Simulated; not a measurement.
# Squeezing and shearing random alloy of the zinc-blende GaP-GaAs line, x = 0.625 (64 atoms), part 2 of 3

How stiff is random alloy of the zinc-blende GaP-GaAs line, x = 0.625 (64 atoms), and how do its levels respond to strain?

Kohn-Sham DFT, PBE, PAW (set soft_2), plane waves.

The cell: 32 Ga, 12 P and 20 As. Only the Γ point is sampled.

So far. Step 2 (Single point at the start): The r.m.s. force at the start is 0.34 eV/Å. Step 3 (Cell and atoms relaxed): The relaxation converged after 3 steps, with a largest force component of 0.015 eV/Å.

## (4) Single point at the relaxed geometry

One more single point at the end of the walk gives the fuller output and checks the residual forces.

input.yaml

```yaml
crystal:
  lattice:
    - [11.3183, 0.00162, -0.00128]
    - [0.00162, 11.31651, 0.00192]
    - [-0.00128, 0.00192, 11.31826]
  atoms:
    - { symbol: Ga, position: [0.99669, 0.00259, 0.00382] }
    - { symbol: P, position: [0.12295, 0.12368, 0.12393] }
    - { symbol: Ga, position: [0.00281, 0.24675, 0.24608] }
    - { symbol: As, position: [0.12392, 0.37632, 0.37282] }
    - { symbol: Ga, position: [0.24314, 0.99998, 0.24897] }
    - { symbol: As, position: [0.37509, 0.12216, 0.37383] }
    [... 52 atom lines left out ...]
    - { symbol: Ga, position: [0.50051, 0.7572, 0.7506] }
    - { symbol: P, position: [0.62743, 0.87618, 0.87628] }
    - { symbol: Ga, position: [0.75368, 0.50479, 0.75432] }
    - { symbol: P, position: [0.87624, 0.62669, 0.8774] }
    - { symbol: Ga, position: [0.75064, 0.75116, 0.4931] }
    - { symbol: As, position: [0.8741, 0.87432, 0.62518] }
kpoints:
  mp_grid: { grid: [1, 1, 1] }
hamiltonian:
  xc: pbe
scf:
  occupations: { method: fixed }
output:
  forces: true
  stress: true
  populations: true
  dos:
    method: { smearing: { sigma: 0.08 } }
    de: 0.1
    projected: { site_lists: { As: [As], Ga: [Ga], P: [P] } }
  eigenvalues: true
  write_density: true
  write_potential: true
  volumetric_format: npy
```

The run is started by

```sh
$ dft run input.yaml --threads 4 --pin off --max-ram 8192MiB --backend cpu --events-out ev --progress --plain --runs-dir out
```

Numbers of over 12 decimals in the logs are rounded to 6 here.

The log of the run:

```text
[...]
Crystal: 64 atoms, lattice volume = 1449.684 Å³
Basis set: ecut = 420 eV, 28353 PW (Γ), exchange–correlation on 160×160×160 points (8 copies of the dense FFT grid, shifted against one another)
Bands: 466, of which v1, the nominal top of the filled ones, is band 388 counted from 1 (387 counted from 0)
Symmetry: 1 space group operations
[...]
k-points: 1
[...]
SCF iter   1: F=—  HF=-227265.826275 eV  |F-HF|=—  |Δ(HF+E_count)|=         —  Δρ=1.87e-3  dr2=3.47e-2  ethr=1.77e-3  ⟨swp⟩=5.0  Hψ=1439  notcnv=0  defer=73
[...]
SCF iter   9: F=-227265.778750 eV  HF=-227265.778750 eV  |F-HF|=4.31e-9  |Δ(HF+E_count)|=   2.05e-8  Δρ=9.52e-7  dr2=1.18e-8  ethr=1.29e-11  ⟨swp⟩=22.0  Hψ=4491  notcnv=0
SCF 1 converged in 9 iterations: F = -227265.778750 eV  dr2 = 1.18e-8
[...]
SCF converged after 9 iterations
Free energy (F): -227265.778750 eV
[...]
Internal energy: -227265.778750 eV  (E = F + TS)
E sigma→0 (E₀):  -227265.778750 eV
Fermi energy:    7.321920 eV
[...]
--- Forces (eV/Å), atoms counted from 1 ---
  atom   1  Ga    -0.00294329    -0.00432298     0.00792449
  atom   2  P     -0.00642437     0.00128504     0.00174106
  atom   3  Ga     0.00077146     0.00280441    -0.01033355
  atom   4  As     0.00061053     0.00162865    -0.00330998
  atom   5  Ga     0.00746476     0.00789070    -0.00392646
  atom   6  As    -0.00292292    -0.00742663    -0.00211636
  atom   7  Ga     0.00411044     0.00675275     0.00338102
  atom   8  As    -0.00084734    -0.00570482    -0.00093195
  atom   9  Ga    -0.00372764    -0.00440524    -0.01132572
  atom  10  As    -0.00072901    -0.00384027     0.00717757
  atom  11  Ga    -0.00245204     0.01140684     0.00083497
  atom  12  P     -0.00364713     0.00154270     0.00202846
  atom  13  Ga     0.00816171    -0.00024621    -0.01329066
  atom  14  As    -0.00725590    -0.00707295     0.00081195
[...]
atom  63  Ga     0.00098884     0.00901342    -0.00027709
  atom  64  As     0.00314979    -0.00147957    -0.00478854
  max |Σ_I F_I| component: 1.06e-6 eV/Å
--- Stress (GPa, compression-positive) ---
       -0.024721      -0.012663       0.010168
       -0.012663      -0.011539      -0.015640
        0.010168      -0.015640      -0.024441
  P = ⅓ Tr σ = -0.0202 GPa (-0.202 kbar)
--- Band table (eV) ---
[...]
--- Löwdin populations: 64 sites ---
  site symbol       q [e]
     0     Ga     12.9183
     1      P      5.0296
     2     Ga     12.9250
[...]
63     As     15.0471
  spilling = 0.001734 (of n_electrons = 776.000000)
```

Wall time 38 s (4 threads of Arm Neoverse V1, shared host); peak memory 2.1 GiB; 2.3 min of CPU time.

Read from the output:

```
free energy                                      : -227265.7787 eV
free energy per atom                             : -3551.0278 eV/atom
SCF cycles                                       : 9
pressure                                         : -0.02023 GPa
r.m.s. force component                           : 0.00483 eV/Å
longest force                                    : 0.01924 eV/Å
Fermi energy                                     : 7.322 eV
gap (highest filled to lowest empty level) : 0.6109 eV
spilling of the projection                       : 0.001734
```

Löwdin charges by element (they lack the spilled electrons, 0.021 e an atom on average):

```
element  coordination  atoms  mean charge (e)  spread    least     most
     As           all     20          -0.0451  0.0014  -0.0476  -0.0415
     Ga           all     32           0.0819  0.0041   0.0734   0.0913
      P           all     12          -0.0311  0.0016  -0.0351  -0.0296
```

States in the cell by windows of 1 eV, zero at the Fermi level; the larger projections on atomic orbitals stand beside the total:

```
from (eV)  to (eV)  total  Ga p  As p   P p  Ga s  As s  P s
      -14      -13    0.0   0.0   0.0   0.0   0.0   0.0  0.0
      -13      -12    2.0   0.0   0.0   0.0   0.8   0.8  0.3
      -12      -11   12.0   2.4   0.3   0.2   2.7   4.6  1.5
      -11      -10   32.8   6.9   0.6   0.4   5.0  12.8  6.0
      -10       -9   17.2   4.7   0.0   0.0   0.1   6.4  5.4
       -9       -7    0.0   0.0   0.0   0.0   0.0   0.0  0.0
       -7       -6   26.0   1.6   6.6   4.7  12.7   0.2  0.1
       -6       -5   24.0   2.3   5.9   4.0   8.8   1.7  1.1
       -5       -4    3.5   0.1   0.8   0.7   1.1   0.4  0.2
       -4       -3   56.5  17.9  19.0  13.0   3.9   1.2  0.9
       -3       -2   12.1   4.1   4.8   3.1   0.0   0.0  0.0
       -2       -1   56.1  15.3  24.3  15.8   0.0   0.0  0.0
       -1        0   11.4   2.5   7.3   1.4   0.0   0.0  0.0
        0        1    5.8   0.6   1.6   0.7   1.6   0.7  0.5
        1        2   22.1   7.0   2.4   1.7   5.4   2.0  1.3
        2        3   32.6  11.7   5.2   3.0   7.6   1.8  1.1
        3        4   18.0   8.2   2.2   1.4   1.6   1.2  1.0
        4        5   40.0  15.0   8.3   5.6   4.4   0.0  0.0
```

The curve was stored every 0.100 eV, coarse against its broadening of 0.08 eV, so these counts are rough.

With fixed occupations the program's Fermi level is the highest filled level.

Between -26 and -14 eV lie 320 more states.

The stored curve holds about 576 of the 776 electrons; the rest, give or take the few that broadening carries across the Fermi level, lie in deeper levels below its range.

The levels nearest the highest filled one (over half full), pooled over k-points and spins:

```
level less the highest filled one (eV)  occupation
                                -0.962           2
                                -0.954           2
                                -0.930           2
                               -0.0118           2
                               -0.0115           2
                                     0           2
                                 0.611           0
                                  1.05           0
                                  1.06           0
                                  1.07           0
                                  1.07           0
                                  1.49           0
```

Electrostatic potential energy in the ac plane at fractional y = 0.122, with atoms of P and As within 0.2 Å of it. With pseudopotentials it is smooth inside the atoms' cores, unlike the true potential.

Ten even steps from '0' (-33 eV) to '9' (11 eV), each cell a mean:
```
99999999998778999999999999887899
99999999986675789999999998511379
99999999966998589999999997100048
99999999975897589999999998300158
99999999987666899999999999755689
99999999999999999999999999999999
99877899999999999987789999999999
98667579999999999866756999999999
96699858999999999769985899999999
97589768999999999758975899999999
98766689999999999976668999999999
99999999999999999999999999999999
99999999998878999999999999988899
99999999986665799999999998666579
99999999976998589999999997699858
99999999975897589999999997599758
99999999987656899999999998755679
99999999999989999999999999988999
99988899999999999998889999999999
98521479999999999862137999999999
97100058999999999720004899999999
97200058999999999830005899999999
98754689999999999975468999999999
99999999999999999999999999999999
```
Columns run along a (11.3 Å; values clipped at the 3rd and 97th percentile), rows up along c (11.3 Å). Atoms in or near the plane, at fractional coordinates: P at (0.12, 0.12), As at (0.38, 0.37), As at (0.12, 0.63), As at (0.38, 0.88), P at (0.63, 0.12), As at (0.88, 0.37), As at (0.63, 0.63), P at (0.88, 0.88).

Valence density in the ac plane at fractional y = 0.122, with atoms of P and As within 0.2 Å of it. It is the smooth field of the valence electrons, not physical close to the nuclei.

Ten steps, logarithmic in the rise over the least value, from '0' (0 e/Å³) to '9' (24 e/Å³), each cell a mean:
```
00000000011221110000000001122111
00000000113564210000000011222221
00000000125997310000000012210221
00000000124786310000000012222221
00000000012332110000000001222211
00000000001111100000000000111100
01122111000000000112211100000000
11356421000000001135642100000000
12599731000000001259973100000000
12478631000000001247863100000000
01233211000000000123332100000000
00111110000000000011111000000000
00000000011111100000000001111111
00000000113564210000000011355421
00000000125897310000000012589731
00000000124886310000000012489731
00000000112332210000000001234321
00000000011111100000000000111110
01111111000000000111111000000000
11222221000000001122222100000000
12211221000000001221122100000000
12221221000000001222122100000000
11222211000000000122222100000000
01111110000000000011111000000000
```
Columns run along a (11.3 Å), rows up along c (11.3 Å). Atoms in or near the plane, at fractional coordinates: P at (0.12, 0.12), As at (0.38, 0.37), As at (0.12, 0.63), As at (0.38, 0.88), P at (0.63, 0.12), As at (0.88, 0.37), As at (0.63, 0.63), P at (0.88, 0.88).

The highest filled and lowest empty levels differ by 0.611 eV at Γ alone; the mesh holds the band edges only if they fold onto it, so the gap at this level can be narrower or closed, while semilocal functionals tend to narrow gaps against experiment. Mean Löwdin charges: As -0.05, Ga +0.08, P -0.03 e. Charges this small depend on the projection, at times even in sign.

## (5) Volume -3 %

The relaxed cell is scaled evenly and the atoms are relaxed again; the stress at the end gives one point of P(V).

input.yaml, the sections that differ from step 4:

```yaml
crystal:
  lattice:
    - [11.20397, 0.0016, -0.00127]
    - [0.0016, 11.20219, 0.0019]
    - [-0.00127, 0.0019, 11.20393]
  atoms:
    [... the 64 atom lines of step 4 ...]
output:
  forces: true
  eigenvalues: true
  stress: true
relax:
  f_tol: 0.05
  max_steps: 70
# kpoints, hamiltonian, scf: as in step 4
```

The log of the run:

```text
Warning: output.stress: scf.convergence.dr2_threshold = 1e-7 eV (the SCF's general default) is looser than the 6.4e-9 eV advised for a printed stress (1e-10 eV for each atom of the cell: 64). What an SCF threshold leaves in a stress goes as its square root, and in the free energy as the threshold itself, and one threshold admits the most on a small cell: [...]
[...]
Crystal: 64 atoms, lattice volume = 1406.194 Å³
Basis set: ecut = 420 eV, 27609 PW (Γ), exchange–correlation on 150×150×150 points (8 copies of the dense FFT grid, shifted against one another)
Bands: 466, of which v1, the nominal top of the filled ones, is band 388 counted from 1 (387 counted from 0)
Symmetry: 1 space group operations
[...]
k-points: 1
[...]
SCF iter   1: F=—  HF=-227265.541867 eV  |F-HF|=—  |Δ(HF+E_count)|=         —  Δρ=1.85e-3  dr2=3.49e-2  ethr=1.77e-3  ⟨swp⟩=5.0  Hψ=1439  notcnv=0  defer=73
[...]
SCF iter   6: F=-227265.490353 eV  HF=-227265.490355 eV  |F-HF|=1.99e-6  |Δ(HF+E_count)|=   6.06e-6  Δρ=3.08e-5  dr2=8.03e-6  ethr=3.10e-9  ⟨swp⟩=15.0  Hψ=3437  notcnv=0
SCF 1 converged in 6 iterations: F = -227265.490353 eV  dr2 = 8.03e-6
[...]
relax step   1: F+E_penalty+E_count = -227265.49035335 eV  Δ(F+E_penalty+E_count) = +0.000e0 eV  max|allowed force component| = 1.777e-2 eV/Å  Δτ_max = 0.0000 Å  (6 SCF iters, dr2 threshold 6.25e-5 eV, accepted)
[...]
SCF iter   5: F=-227265.490360 eV  HF=-227265.490360 eV  |F-HF|=1.12e-8  |Δ(HF+E_count)|=   2.20e-7  Δρ=6.27e-7  dr2=7.85e-9  ethr=1.29e-11  ⟨swp⟩=5.0  Hψ=1826  notcnv=0
SCF 2 converged in 5 iterations: F = -227265.490360 eV  dr2 = 7.85e-9
relax step   2: F+E_penalty+E_count = -227265.49036020 eV  Δ(F+E_penalty+E_count) = -6.853e-6 eV  max|allowed force component| = 1.776e-2 eV/Å  Δτ_max = 0.0000 Å  (5 SCF iters, accepted)
SCF converged after 5 iterations
Free energy (F): -227265.490360 eV
[...]
Internal energy: -227265.490360 eV  (E = F + TS)
E sigma→0 (E₀):  -227265.490360 eV
Fermi energy:    7.714393 eV
[...]
--- Forces (eV/Å), atoms counted from 1 ---
  atom   1  Ga    -0.00554909    -0.00687254     0.01097281
  atom   2  P      0.00856729    -0.00369556    -0.00360844
  atom   3  Ga     0.00250469     0.00098481    -0.00456243
  atom   4  As     0.00068662    -0.00041660     0.00368185
  atom   5  Ga    -0.00424047     0.01235250    -0.00506113
  atom   6  As     0.00213851    -0.00683478     0.00143455
  atom   7  Ga    -0.00098035     0.00251790    -0.00037412
  atom   8  As    -0.00216578    -0.01098555     0.00648754
  atom   9  Ga     0.00213810    -0.00515917    -0.00924220
  atom  10  As    -0.01275620     0.00465128     0.01267553
  atom  11  Ga    -0.00410091     0.00379883     0.00316666
  atom  12  P     -0.00231542     0.00447617     0.00260832
  atom  13  Ga     0.00925739    -0.01145041    -0.01307653
  atom  14  As    -0.01273218    -0.00326695     0.01312990
[...]
atom  63  Ga     0.00239037     0.00535521    -0.00814114
  atom  64  As    -0.00509241     0.00368397    -0.00463790
  max |Σ_I F_I| component: 2.25e-6 eV/Å
--- Stress (GPa, compression-positive) ---
        2.208342      -0.013830       0.010978
       -0.013830       2.221533      -0.017144
        0.010978      -0.017144       2.208632
  P = ⅓ Tr σ = 2.2128 GPa (22.128 kbar)
--- Band table (eV) ---
[...]
--- Relaxed structure (2 steps of the walk, 2 accepted, 0 SCFs on fresh bases) ---
  F+E_penalty+E_count = -227265.49036020 eV   max|allowed force component| = 1.776e-2 eV/Å
  atoms:
    - { symbol: Ga, position: [0.996690, 0.00259, 0.00382] }
    - { symbol: P, position: [0.122950, 0.123680, 0.123930] }
    - { symbol: Ga, position: [0.00281, 0.246750, 0.246080] }
    - { symbol: As, position: [0.123920, 0.376320, 0.372820] }
[...]
- { symbol: As, position: [0.874100, 0.87432, 0.625180] }
```

The job ended after 44 s (4 threads; peak memory 2 GiB; 2.8 min of CPU time).

The program notes that the SCF threshold is loose for the stress.

The relaxation converged after 2 steps, 7.0e-6 eV below its start, with a largest force component of 0.018 eV/Å.

Volume -3 %: the energy stands 0.288 eV above that of the reference, at a pressure of 2.21 GPa.

## (6) Volume +3 %

The relaxed cell is scaled to another volume.

Input and log are left out; they have the form of those shown for this kind of step.

The job ended after 44 s (4 threads of Arm Neoverse V1, shared host; peak memory 2.1 GiB).

The relaxation converged after 2 steps, 6.0e-6 eV below its start, with a largest force component of 0.022 eV/Å.

Volume +3 %: the energy stands 0.271 eV above that of the reference, at a pressure of -1.91 GPa.

## (7) Volume -6 %

The relaxed cell is scaled to another volume.

Input and log are left out; they have the form of those shown for this kind of step.

It took 45 s on 4 threads of Arm Neoverse V1, shared host; peak memory 2 GiB.

The relaxation converged after 2 steps, 8.0e-6 eV below its start, with a largest force component of 0.036 eV/Å.

Volume -6 %: the energy stands 1.24 eV above that of the reference, at a pressure of 4.85 GPa.

## (8) Volume +6 %

The relaxed cell is scaled to another volume.

Input and log are left out; they have the form of those shown for this kind of step.

Elapsed: 45 s, on 4 threads of Arm Neoverse V1, shared host; peak memory 2.2 GiB.

The relaxation converged after 2 steps, 7.0e-6 eV below its start, with a largest force component of 0.033 eV/Å.

Volume +6 %: the energy stands 1.01 eV above that of the reference, at a pressure of -3.50 GPa.

## (9) Volume -10 %

The relaxed cell is scaled to another volume.

Input and log are left out; they have the form of those shown for this kind of step.

Elapsed: 46 s, on 4 threads of Arm Neoverse V1, shared host; peak memory 1.9 GiB.

The relaxation converged after 2 steps, 0.00331 eV below its start, with a largest force component of 0.013 eV/Å.

Volume -10 %: the energy stands 3.74 eV above that of the reference, at a pressure of 9.13 GPa.

## (10) Stretched by 1 % along x

The relaxed cell is strained along x alone, which gives the stiffness along x and its coupling to y and z.

input.yaml, the sections that differ from step 5:

```yaml
crystal:
  lattice:
    - [11.43148, 0.00162, -0.00128]
    - [0.00164, 11.31651, 0.00192]
    - [-0.00129, 0.00192, 11.31826]
  atoms:
    [... the 64 atom lines of step 4 ...]
# kpoints, hamiltonian, scf, output, relax: as in step 5
```

The log of the run:

```text
[...]
Crystal: 64 atoms, lattice volume = 1464.180 Å³
Basis set: ecut = 420 eV, 28581 PW (Γ), exchange–correlation on 160×160×160 points (8 copies of the dense FFT grid, shifted against one another)
Bands: 466, of which v1, the nominal top of the filled ones, is band 388 counted from 1 (387 counted from 0)
Symmetry: 1 space group operations
[...]
k-points: 1
[...]
SCF iter   1: F=—  HF=-227265.772360 eV  |F-HF|=—  |Δ(HF+E_count)|=         —  Δρ=1.88e-3  dr2=3.52e-2  ethr=1.77e-3  ⟨swp⟩=5.0  Hψ=1439  notcnv=0  defer=73
[...]
SCF iter   5: F=-227265.725338 eV  HF=-227265.725345 eV  |F-HF|=6.60e-6  |Δ(HF+E_count)|=   9.53e-5  Δρ=3.67e-5  dr2=2.26e-5  ethr=3.15e-8  ⟨swp⟩=2.0  Hψ=781  notcnv=0  defer=76
SCF iter   6: F=-227265.725350 eV  HF=-227265.725352 eV  |F-HF|=1.50e-6  |Δ(HF+E_count)|=   6.85e-6  Δρ=2.86e-5  dr2=7.60e-6  ethr=2.92e-9  ⟨swp⟩=13.0  Hψ=3142  notcnv=0
SCF 1 converged in 6 iterations: F = -227265.725350 eV  dr2 = 7.60e-6
[...]
relax step   1: F+E_penalty+E_count = -227265.72535041 eV  Δ(F+E_penalty+E_count) = +0.000e0 eV  max|allowed force component| = 1.562e-2 eV/Å  Δτ_max = 0.0000 Å  (6 SCF iters, dr2 threshold 6.25e-5 eV, accepted)
[...]
SCF iter   4: F=-227265.725357 eV  HF=-227265.725357 eV  |F-HF|=3.80e-8  |Δ(HF+E_count)|=   2.09e-6  Δρ=1.48e-6  dr2=4.17e-8  ethr=1.29e-11  ⟨swp⟩=4.0  Hψ=1672  notcnv=0
SCF 2 converged in 4 iterations: F = -227265.725357 eV  dr2 = 4.17e-8
relax step   2: F+E_penalty+E_count = -227265.72535656 eV  Δ(F+E_penalty+E_count) = -6.149e-6 eV  max|allowed force component| = 1.563e-2 eV/Å  Δτ_max = 0.0000 Å  (4 SCF iters, accepted)
SCF converged after 4 iterations
Free energy (F): -227265.725357 eV
[...]
Internal energy: -227265.725357 eV  (E = F + TS)
E sigma→0 (E₀):  -227265.725357 eV
Fermi energy:    7.211521 eV
[...]
Σ components = -227265.725357   (vs F -227265.725357, Δ=0.00e0)
--- Forces (eV/Å), atoms counted from 1 ---
  atom   1  Ga    -0.00300247    -0.00415090     0.00710893
  atom   2  P     -0.01184539     0.00135689     0.00237218
  atom   3  Ga    -0.00041839     0.00347379    -0.01211977
  atom   4  As     0.00142254     0.00266878    -0.00379525
[...]
atom  64  As     0.00713414    -0.00217000    -0.00653131
  max |Σ_I F_I| component: 2.09e-6 eV/Å
--- Stress (GPa, compression-positive) ---
       -1.136978      -0.012185       0.009859
       -0.012185      -0.455804      -0.015336
        0.009859      -0.015336      -0.468363
  P = ⅓ Tr σ = -0.6870 GPa (-6.870 kbar)
--- Band table (eV) ---
[...]
--- Relaxed structure (2 steps of the walk, 2 accepted, 0 SCFs on fresh bases) ---
  F+E_penalty+E_count = -227265.72535656 eV   max|allowed force component| = 1.563e-2 eV/Å
  atoms:
    - { symbol: Ga, position: [0.996690, 0.00259, 0.00382] }
    - { symbol: P, position: [0.12295, 0.123680, 0.123930] }
    - { symbol: Ga, position: [0.00281, 0.246750, 0.246080] }
    - { symbol: As, position: [0.12392, 0.37632, 0.37282] }
[...]
- { symbol: As, position: [0.8741, 0.874320, 0.625180] }
```

Wall time 47 s (4 threads); peak memory 2.1 GiB; 2.9 min of CPU time.

The relaxation converged after 2 steps, 7.0e-6 eV below its start, with a largest force component of 0.016 eV/Å.

Stretched by 1 % along x: the energy stands 0.0534 eV above that of the reference, at a pressure of -0.687 GPa.

[end of part 2 of 3]

[Logs are printed without paths, hosts, clocks, repeated set-up lines and the standing remarks that a program may print on its own settings, such as how far it seeks lower states.]

[Hosts, paths, dates, database ids (printed as entryN), source tags and the programs' standing remarks are cut or masked in the printed files.]
